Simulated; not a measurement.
# The perfect V wire along [100], 12 atoms a period

What gap, if any, does the V wire along [100], 12 atoms a period have, and how many channels would it open?

Main program and level: unnamed code; DFT PBE, plane waves, PAW; relaxation of a wire's period; PAW set soft_1, in the first sound run; inputs show where later runs differ.

## Step 1: Starting point

The cell holds 12 atoms: 12 V. Its edges and angles: a = 12.780 Å, b = 12.780 Å, c = 2.990 Å, α = 90.0°, β = 90.0°, γ = 90.0°. Vacuum lies along a and b. The structure's axis is c.

## Step 2: Relaxing the period

Band widths follow the bond lengths, so the wire is relaxed first. The atoms and the third cell vector are free; the box across stays fixed as vacuum. A Fermi-Dirac smearing is set since the result may be a metal. The pressure printed is a third of the stress's trace over the whole box, vacuum included; only the stress along the axis is relaxed.

The input, input.yaml:

```yaml
crystal:
  lattice:
    - [12.78, 0.0, 0.0]
    - [0.0, 12.78, 0.0]
    - [0.0, 0.0, 2.99]
  atoms:
    - { symbol: V, position: [0.383020344, 0.266040689, 0.0] }
    - { symbol: V, position: [0.383020344, 0.5, 0.0] }
    - { symbol: V, position: [0.383020344, 0.733959311, 0.0] }
    - { symbol: V, position: [0.616979656, 0.266040689, 0.0] }
    - { symbol: V, position: [0.616979656, 0.5, 0.0] }
    - { symbol: V, position: [0.616979656, 0.733959311, 0.0] }
    - { symbol: V, position: [0.266040689, 0.383020344, 0.5] }
    - { symbol: V, position: [0.266040689, 0.616979656, 0.5] }
    - { symbol: V, position: [0.5, 0.383020344, 0.5] }
    - { symbol: V, position: [0.5, 0.616979656, 0.5] }
    - { symbol: V, position: [0.733959311, 0.383020344, 0.5] }
    - { symbol: V, position: [0.733959311, 0.616979656, 0.5] }
kpoints:
  mp_grid: { grid: [1, 1, 27] }
scf:
  occupations: { method: fermi_dirac, width: 0.05 }
hamiltonian:
  xc: pbe
  pseudopotentials: { kind: paw, paw: { folder: soft_1 } }
relax:
  cell: { fix: [a, b, alpha, beta, gamma] }
  max_steps: 45
  f_tol: 0.03
```

Run with:

```sh
> dft run input.yaml --threads 4 --pin off --max-ram 16384MiB --backend cpu --events-out ev --progress --plain --runs-dir out
```

Numbers of over 12 decimals in the logs are rounded to 6 here.

Log:

```text
Engine: dft, aarch64-unknown-linux-gnu
Pseudopotentials: kind: paw
Pseudopotential: V, paw, valence charge 13, recommended cutoff 420 eV (normal), soft_1/V.paw
Functional definition: PBE
  parameter kappa = 0.804
  parameter beta = 0.066725
  exchange = pbe_x(kappa = kappa, mu = beta*pi^2/3)
  correlation = pbe_c(beta = beta)
Crystal: 12 atoms, lattice volume = 488.352 Å³
Basis set: ecut = 420 eV, 9425 PW (Γ), exchange–correlation on 180×180×40 points (8 copies of the dense FFT grid, shifted against one another)
Bands: 94, of which v1, the nominal top of the filled ones, is band 78 counted from 1 (77 counted from 0)
Symmetry: 16 space group operations
Space group: P42/mmc (ITA 131), of the structure as read, at distance tolerance 7.9e-5 Å
k-points: 14 of 27
Non-local potential: V, projectors of the file, l = 0: 3, l = 1: 2, l = 2: 3, l = 3: 1
PAW form: soft (Blöchl's): semilocal exchange-correlation on the pseudo side does not see the compensation charge
PAW one-centre angular grid: V, 590 points (default); XC on 64 Gauss nodes
Initial density: superposition of atomic densities (neutral atoms: chi_scale 0, normalization atom)
Initial wavefunctions: pseudopotential atomic-orbital guess
Functional: x = pbe(κ = 0.804, μ = 0.219515), c = pbe(β = 0.066725)
SCF iter   1: F=—  HF=-34958.578633 eV  |F-HF|=—  |Δ(HF+E_count)|=         —  Δρ=9.71e-2  dr2=3.00e2  ethr=3.10e-3  ⟨swp⟩=10.4  Hψ=6059  notcnv=0
preconditioner: auto → LDOS  [metal: Δε(μ)=0.023 eV  Ē_g=3.269 eV  σ=0.050 eV  W_gap=0.11  n_scr=86 (ndim 8)  ℏωp=13.0 eV  f_vac=0.467  D(μ)=17.01/eV (n_scr^D=130)  β→1.0]
SCF iter   2: F=—  HF=-34977.845928 eV  |F-HF|=—  |Δ(HF+E_count)|=    1.93e1  Δρ=1.27e-1  dr2=9.15e2  ethr=3.10e-3  ⟨swp⟩=13.7  Hψ=11540  notcnv=0  defer=5  recentre
SCF iter   3: F=—  HF=-34939.419415 eV  |F-HF|=—  |Δ(HF+E_count)|=    3.84e1  Δρ=3.70e-2  dr2=5.86e1  ethr=3.10e-3  ⟨swp⟩=13.2  Hψ=9644  notcnv=0
SCF iter   4: F=—  HF=-34935.450699 eV  |F-HF|=—  |Δ(HF+E_count)|=    3.97e0  Δρ=9.45e-3  dr2=4.05e0  ethr=3.10e-3  ⟨swp⟩=7.1  Hψ=3356  notcnv=0  defer=2
SCF iter   5: F=—  HF=-34935.157163 eV  |F-HF|=—  |Δ(HF+E_count)|=   2.94e-1  Δρ=4.42e-3  dr2=3.94e-1  ethr=2.60e-3  ⟨swp⟩=3.3  Hψ=1900  notcnv=0  defer=1
SCF iter   6: F=—  HF=-34935.166542 eV  |F-HF|=—  |Δ(HF+E_count)|=   9.38e-3  Δρ=2.56e-3  dr2=2.30e-1  ethr=2.53e-4  ⟨swp⟩=6.1  Hψ=2620  notcnv=0  defer=2
SCF iter   7: F=—  HF=-34935.144782 eV  |F-HF|=—  |Δ(HF+E_count)|=   2.18e-2  Δρ=1.40e-3  dr2=5.74e-2  ethr=1.48e-4  ⟨swp⟩=2.5  Hψ=1854  notcnv=0  defer=1
SCF iter   8: F=—  HF=-34935.145656 eV  |F-HF|=—  |Δ(HF+E_count)|=   8.74e-4  Δρ=8.32e-4  dr2=2.31e-2  ethr=3.68e-5  ⟨swp⟩=3.1  Hψ=1981  notcnv=0
SCF iter   9: F=—  HF=-34935.144682 eV  |F-HF|=—  |Δ(HF+E_count)|=   9.74e-4  Δρ=2.03e-4  dr2=1.67e-3  ethr=1.48e-5  ⟨swp⟩=1.8  Hψ=1400  notcnv=0
SCF iter  10: F=—  HF=-34935.144612 eV  |F-HF|=—  |Δ(HF+E_count)|=   7.03e-5  Δρ=4.47e-5  dr2=1.33e-5  ethr=1.07e-6  ⟨swp⟩=2.7  Hψ=1882  notcnv=0
SCF iter  11: F=—  HF=-34935.145055 eV  |F-HF|=—  |Δ(HF+E_count)|=   4.44e-4  Δρ=2.43e-5  dr2=2.70e-6  ethr=8.54e-9  ⟨swp⟩=3.7  Hψ=2272  notcnv=0
SCF iter  12: F=—  HF=-34935.145056 eV  |F-HF|=—  |Δ(HF+E_count)|=   2.95e-7  Δρ=1.09e-5  dr2=1.17e-6  ethr=1.73e-9  ⟨swp⟩=2.9  Hψ=2052  notcnv=0
SCF iter  13: F=—  HF=-34935.145056 eV  |F-HF|=—  |Δ(HF+E_count)|=   1.12e-7  Δρ=3.90e-6  dr2=1.58e-7  ethr=7.47e-10  ⟨swp⟩=2.0  Hψ=1722  notcnv=0
SCF iter  14: F=-34935.145056 eV  HF=-34935.145056 eV  |F-HF|=8.59e-10  |Δ(HF+E_count)|=   2.29e-8  Δρ=1.14e-6  dr2=1.36e-8  ethr=6.41e-11  ⟨swp⟩=5.6  Hψ=3992  notcnv=0
SCF 1 converged in 14 iterations: F = -34935.145056 eV  dr2 = 1.36e-8
  greatest PAW one-centre occupation: 1.000 electrons in one spin orbital (limit 2), on the V atom at site 9 (counted from 0), in its partial waves of l = 0
relax step   1: F+E_penalty+E_count = -34935.14505590 eV  Δ(F+E_penalty+E_count) = +0.000e0 eV  max|allowed force component| = 1.564e0 eV/Å  Δτ_max = 0.0000 Å  P = -5.504 GPa  Ω = 488.352 Å³  fix = [a, b, alpha, beta, gamma]  reactions: a -5.195, b -5.195 GPa  (14 SCF iters, dr2 threshold 1.00e-7 eV, accepted)
Crystal: 12 atoms, lattice volume = 467.011 Å³
Basis set: ecut = 420 eV, 9137 PW (Γ), exchange–correlation on 180×180×40 points (8 copies of the dense FFT grid, shifted against one another)
Initial density: handed on by an earlier stage of this run
Initial wavefunctions: those handed on with the density
SCF iter   1: F=—  HF=-34937.894165 eV  |F-HF|=—  |Δ(HF+E_count)|=         —  Δρ=3.42e-2  dr2=2.81e1  ethr=3.10e-3  ⟨swp⟩=12.4  Hψ=6314  notcnv=0
preconditioner: auto → LDOS  [metal: Δε(μ)=0.027 eV  Ē_g=2.809 eV  σ=0.050 eV  W_gap=0.13  n_scr=78 (ndim 8)  ℏωp=13.3 eV  f_vac=0.541  D(μ)=20.73/eV (n_scr^D=190)  β→1.0]
SCF iter   2: F=—  HF=-34937.254244 eV  |F-HF|=—  |Δ(HF+E_count)|=   6.40e-1  Δρ=2.25e-2  dr2=1.49e1  ethr=3.10e-3  ⟨swp⟩=4.1  Hψ=2740  notcnv=0  defer=8
SCF iter   3: F=—  HF=-34936.357126 eV  |F-HF|=—  |Δ(HF+E_count)|=   8.97e-1  Δρ=3.86e-3  dr2=7.29e-2  ethr=3.10e-3  ⟨swp⟩=3.1  Hψ=2126  notcnv=0  defer=7
SCF iter   4: F=—  HF=-34936.350984 eV  |F-HF|=—  |Δ(HF+E_count)|=   6.14e-3  Δρ=2.40e-3  dr2=5.16e-2  ethr=4.67e-5  ⟨swp⟩=3.6  Hψ=3120  notcnv=0  defer=7
SCF iter   5: F=—  HF=-34936.351657 eV  |F-HF|=—  |Δ(HF+E_count)|=   6.74e-4  Δρ=5.26e-4  dr2=1.40e-3  ethr=3.31e-5  ⟨swp⟩=2.1  Hψ=1916  notcnv=0  defer=6
SCF iter   6: F=—  HF=-34936.352773 eV  |F-HF|=—  |Δ(HF+E_count)|=   1.12e-3  Δρ=1.57e-4  dr2=2.00e-4  ethr=8.96e-7  ⟨swp⟩=2.4  Hψ=1790  notcnv=0  defer=6
SCF iter   7: F=—  HF=-34936.353056 eV  |F-HF|=—  |Δ(HF+E_count)|=   2.83e-4  Δρ=8.02e-5  dr2=4.28e-5  ethr=1.28e-7  ⟨swp⟩=2.2  Hψ=1933  notcnv=0  defer=6
SCF iter   8: F=—  HF=-34936.353071 eV  |F-HF|=—  |Δ(HF+E_count)|=   1.50e-5  Δρ=2.15e-5  dr2=2.83e-6  ethr=2.74e-8  ⟨swp⟩=2.6  Hψ=1874  notcnv=0  defer=6
SCF iter   9: F=-34936.353072 eV  HF=-34936.353072 eV  |F-HF|=9.78e-8  |Δ(HF+E_count)|=   1.23e-6  Δρ=7.15e-6  dr2=7.06e-7  ethr=7.69e-10  ⟨swp⟩=5.1  Hψ=4436  notcnv=0
SCF 2 converged in 9 iterations: F = -34936.353072 eV  dr2 = 7.06e-7
relax step   2: F+E_penalty+E_count = -34936.35307201 eV  Δ(F+E_penalty+E_count) = -1.208e0 eV  max|allowed force component| = 4.815e-1 eV/Å  Δτ_max = 0.1721 Å  P = +1.711 GPa  Ω = 467.011 Å³  energy of the carried Pulay correction = +5.984e-3 eV  fix = [a, b, alpha, beta, gamma]  reactions: a +1.409, b +1.409 GPa  (9 SCF iters, dr2 threshold 1.20e-6 eV, accepted)
Crystal: 12 atoms, lattice volume = 474.299 Å³
[...]
SCF iter   6: F=—  HF=-34936.540003 eV  |F-HF|=—  |Δ(HF+E_count)|=   2.85e-4  Δρ=8.56e-5  dr2=1.12e-4  ethr=4.23e-7  ⟨swp⟩=2.1  Hψ=1870  notcnv=0  defer=4
SCF iter   7: F=—  HF=-34936.540016 eV  |F-HF|=—  |Δ(HF+E_count)|=   1.24e-5  Δρ=3.45e-5  dr2=1.48e-5  ethr=7.16e-8  ⟨swp⟩=2.0  Hψ=1721  notcnv=0  defer=4
SCF iter   8: F=—  HF=-34936.540015 eV  |F-HF|=—  |Δ(HF+E_count)|=   8.59e-8  Δρ=1.94e-5  dr2=2.68e-6  ethr=9.50e-9  ⟨swp⟩=2.7  Hψ=2595  notcnv=0  defer=4
SCF iter   9: F=-34936.540016 eV  HF=-34936.540016 eV  |F-HF|=1.30e-7  |Δ(HF+E_count)|=   2.32e-7  Δρ=5.11e-6  dr2=1.13e-7  ethr=7.69e-10  ⟨swp⟩=5.1  Hψ=4053  notcnv=0
SCF 3 converged in 9 iterations: F = -34936.540016 eV  dr2 = 1.13e-7
relax step   3: F+E_penalty+E_count = -34936.54001581 eV  Δ(F+E_penalty+E_count) = -1.869e-1 eV  max|allowed force component| = 3.483e-1 eV/Å  Δτ_max = 0.0415 Å  P = +0.081 GPa  Ω = 474.299 Å³  energy of the carried Pulay correction = +3.910e-3 eV  fix = [a, b, alpha, beta, gamma]  reactions: a -0.101, b -0.101 GPa  (9 SCF iters, dr2 threshold 1.20e-6 eV, accepted)
[...]
relax step   4: F+E_penalty+E_count = -34936.63201140 eV  Δ(F+E_penalty+E_count) = -9.200e-2 eV  max|allowed force component| = 2.121e-1 eV/Å  Δτ_max = 0.0379 Å  P = -0.460 GPa  Ω = 481.319 Å³  energy of the carried Pulay correction = +1.943e-3 eV  fix = [a, b, alpha, beta, gamma]  reactions: a -0.371, b -0.371 GPa  (8 SCF iters, dr2 threshold 1.20e-6 eV, accepted)
[...]
relax step   5: F+E_penalty+E_count = -34936.65406454 eV  Δ(F+E_penalty+E_count) = -2.205e-2 eV  max|allowed force component| = 1.268e-1 eV/Å  Δτ_max = 0.0376 Å  P = -0.161 GPa  Ω = 480.795 Å³  energy of the carried Pulay correction = +2.089e-3 eV  fix = [a, b, alpha, beta, gamma]  reactions: a -0.136, b -0.136 GPa  (8 SCF iters, dr2 threshold 1.20e-6 eV, accepted)
[...]
relax step   6: F+E_penalty+E_count = -34936.66232453 eV  Δ(F+E_penalty+E_count) = -8.260e-3 eV  max|allowed force component| = 1.932e-2 eV/Å  Δτ_max = 0.0147 Å  P = +0.031 GPa  Ω = 479.407 Å³  energy of the carried Pulay correction = +2.476e-3 eV  fix = [a, b, alpha, beta, gamma]  reactions: a +0.044, b +0.044 GPa  (7 SCF iters, dr2 threshold 1.01e-6 eV, accepted)
Initial wavefunctions: pseudopotential atomic-orbital guess (no wavefunctions were taken with the density)
iter 1 solved again at ethr=2.14e-6 eV; its pass at ethr=3.10e-3 eV (dr2=3.34e-3 eV) is discarded
SCF iter   1: F=—  HF=-34936.658643 eV  |F-HF|=—  |Δ(HF+E_count)|=         —  Δρ=3.31e-5  dr2=1.30e-6  ethr=2.14e-6  ⟨swp⟩=4.0  Hψ=9185  notcnv=0
eigensolver tolerance schedule: the retry pair's looser diagonalisation over-reported the residual by 2571.00 of it (diagonalisation noise at an unbounded share of the residual, at the tolerance the schedule requests for it); recorded, not acted on — ethr = c·dr2/N_el stays at c = 1.0e-1
preconditioner: auto → LDOS  [metal: Δε(μ)=0.009 eV  Ē_g=2.565 eV  σ=0.050 eV  W_gap=0.05  n_scr=86 (ndim 8)  ℏωp=13.1 eV  f_vac=0.536  D(μ)=16.59/eV (n_scr^D=122)  β→1.0]
SCF iter   2: F=—  HF=-34936.659051 eV  |F-HF|=—  |Δ(HF+E_count)|=   4.09e-4  Δρ=3.70e-5  dr2=6.00e-6  ethr=8.31e-10  ⟨swp⟩=4.1  Hψ=3459  notcnv=0
SCF iter   3: F=—  HF=-34936.659050 eV  |F-HF|=—  |Δ(HF+E_count)|=   1.54e-6  Δρ=9.85e-6  dr2=4.59e-7  ethr=8.31e-10  ⟨swp⟩=2.4  Hψ=2467  notcnv=0
SCF iter   4: F=—  HF=-34936.659050 eV  |F-HF|=—  |Δ(HF+E_count)|=   8.31e-8  Δρ=3.37e-6  dr2=6.01e-8  ethr=2.95e-10  ⟨swp⟩=2.7  Hψ=2388  notcnv=0
SCF iter   5: F=—  HF=-34936.659050 eV  |F-HF|=—  |Δ(HF+E_count)|=   4.37e-9  Δρ=1.39e-6  dr2=1.55e-8  ethr=3.86e-11  ⟨swp⟩=3.0  Hψ=2320  notcnv=0
SCF iter   6: F=—  HF=-34936.659050 eV  |F-HF|=—  |Δ(HF+E_count)|=  4.15e-10  Δρ=7.31e-7  dr2=4.66e-9  ethr=9.93e-12  ⟨swp⟩=1.9  Hψ=1505  notcnv=0
SCF iter   7: F=—  HF=-34936.659050 eV  |F-HF|=—  |Δ(HF+E_count)|=  4.44e-10  Δρ=1.96e-7  dr2=2.50e-10  ethr=2.98e-12  ⟨swp⟩=2.0  Hψ=1726  notcnv=0
SCF iter   8: F=-34936.659050 eV  HF=-34936.659050 eV  |F-HF|=2.91e-11  |Δ(HF+E_count)|=  2.91e-11  Δρ=4.86e-8  dr2=1.53e-11  ethr=1.00e-12  ⟨swp⟩=5.3  Hψ=4277  notcnv=0
SCF 7 converged in 8 iterations: F = -34936.659050 eV  dr2 = 1.53e-11
relax step   7: F+E_penalty+E_count = -34936.65904984 eV  Δ(F+E_penalty+E_count) = +3.275e-3 eV  max|allowed force component| = 1.951e-2 eV/Å  Δτ_max = 0.0000 Å  P = +0.043 GPa  Ω = 479.407 Å³  fix = [a, b, alpha, beta, gamma]  reactions: a +0.056, b +0.056 GPa  stress off target by 1.65e-2 GPa on what of the cell is left free  SCF on the basis re-selected at this cell (its energy is not comparable with the rows above)  (8 SCF iters)
basis re-selected at this cell: Δ(F+E_penalty+E_count) = +3.275e-3 eV, ΔP = +0.012 GPa vs the last step (what re-selecting the basis moved, of the pressure what is left beyond the Pulay correction that the steps carried, after the strain that the cell walked since its last selection, with what the two solves' SCF thresholds leave and, on support functions, any second-order correction that the steps lacked; it is no m [...]
SCF converged after 8 iterations
Free energy (F): -34936.659050 eV
Harris-Foulkes:  -34936.659050 eV  (|F-HF|=2.91e-11)
Internal energy: -34936.520903 eV  (E = F + TS)
E sigma→0 (E₀):  -34936.589976 eV
Entropy (-TS):   -0.138147 eV (-11.512 meV/atom)
Fermi energy:    3.597917 eV
--- Per-component energies (eV) ---
  E_band       = -3770.286415
  E_kinetic    = 3548.423267
  E_local      = -74616.031838  (includes V_loc(G=0)·N_el)
  E_nonlocal   = 1006.945316
  E_hartree    = 35293.995785
  E_xc         = -1370.246284
  E_vxc        = -1732.375640  (∫ρ·V_xc dr)
  E_paw        = -13517.219491  (= ΣΔE_a)
  E_vpaw       = -2565.252543  (= ΣTr[D̂ρ^β])
  E_aug_tail   = 0.012556  (compensation charges beyond the density's cutoff)
  E_ewald      = 14717.599787
  E_smearing   = -0.138147  (= −TS)
  E_closure    = 0.000000  (closes the sum)
  Σ components = -34936.659050   (vs F -34936.659050, Δ=0.00e0)
--- Forces (eV/Å), atoms counted from 1 ---
  atom   1  V     -0.01951269     0.00103744     0.00000000
  atom   2  V     -0.00421550     0.00000000     0.00000000
  atom   3  V     -0.01951269    -0.00103744     0.00000000
  atom   4  V      0.01951269     0.00103744     0.00000000
  atom   5  V      0.00421550     0.00000000     0.00000000
  atom   6  V      0.01951269    -0.00103744     0.00000000
  atom   7  V      0.00103744    -0.01951269     0.00000000
  atom   8  V      0.00103744     0.01951269     0.00000000
  atom   9  V     -0.00000000    -0.00421550     0.00000000
  atom  10  V     -0.00000000     0.00421550     0.00000000
  atom  11  V     -0.00103744    -0.01951269     0.00000000
  atom  12  V     -0.00103744     0.01951269     0.00000000
  max |Σ_I F_I| component: 6.94e-18 eV/Å
--- Stress (GPa, compression-positive) ---
        0.056005       0.000000       0.000000
        0.000000       0.056005       0.000000
        0.000000       0.000000       0.016520
  P = ⅓ Tr σ = 0.0428 GPa (0.428 kbar)
--- Relaxed structure (6 steps of the walk, 6 accepted, 1 SCFs on fresh bases) ---
  F+E_penalty+E_count = -34936.65904984 eV   max|allowed force component| = 1.951e-2 eV/Å   (the final SCF, on the basis selected at the relaxed cell)
  cell:  # Å, volume = 479.4068 Å³
    - [12.78, 0.0, 0.0]
    - [0.0, 12.78, 0.0]
    - [0.0, 0.0, 2.935232]
  atoms:
    - { symbol: V, position: [0.378965, 0.279792, 0.0] }
    - { symbol: V, position: [0.383654, 0.5, 0.0] }
    - { symbol: V, position: [0.378965, 0.720208, 0.0] }
    - { symbol: V, position: [0.621035, 0.279792, 0.0] }
    - { symbol: V, position: [0.616346, 0.5, 0.0] }
    - { symbol: V, position: [0.621035, 0.720208, 0.0] }
    - { symbol: V, position: [0.279792, 0.378965, 0.5] }
    - { symbol: V, position: [0.279792, 0.621035, 0.5] }
    - { symbol: V, position: [0.5, 0.383654, 0.5] }
    - { symbol: V, position: [0.5, 0.616346, 0.5] }
    - { symbol: V, position: [0.720208, 0.378965, 0.5] }
    - { symbol: V, position: [0.720208, 0.621035, 0.5] }
```

Wall time 1.9 min (4 threads of Arm Neoverse V1, shared host); peak memory 1.6 GiB.

This run has no spin polarisation, although V can carry a moment.

(Continued in part 2 of 2.)

[Logs are printed without paths, hosts, clocks, repeated set-up lines and the standing remarks that a program may print on its own settings, such as how far it seeks lower states.]

[Hosts, paths, dates, database ids (printed as entryN), source tags and the programs' standing remarks are cut or masked in the printed files.]
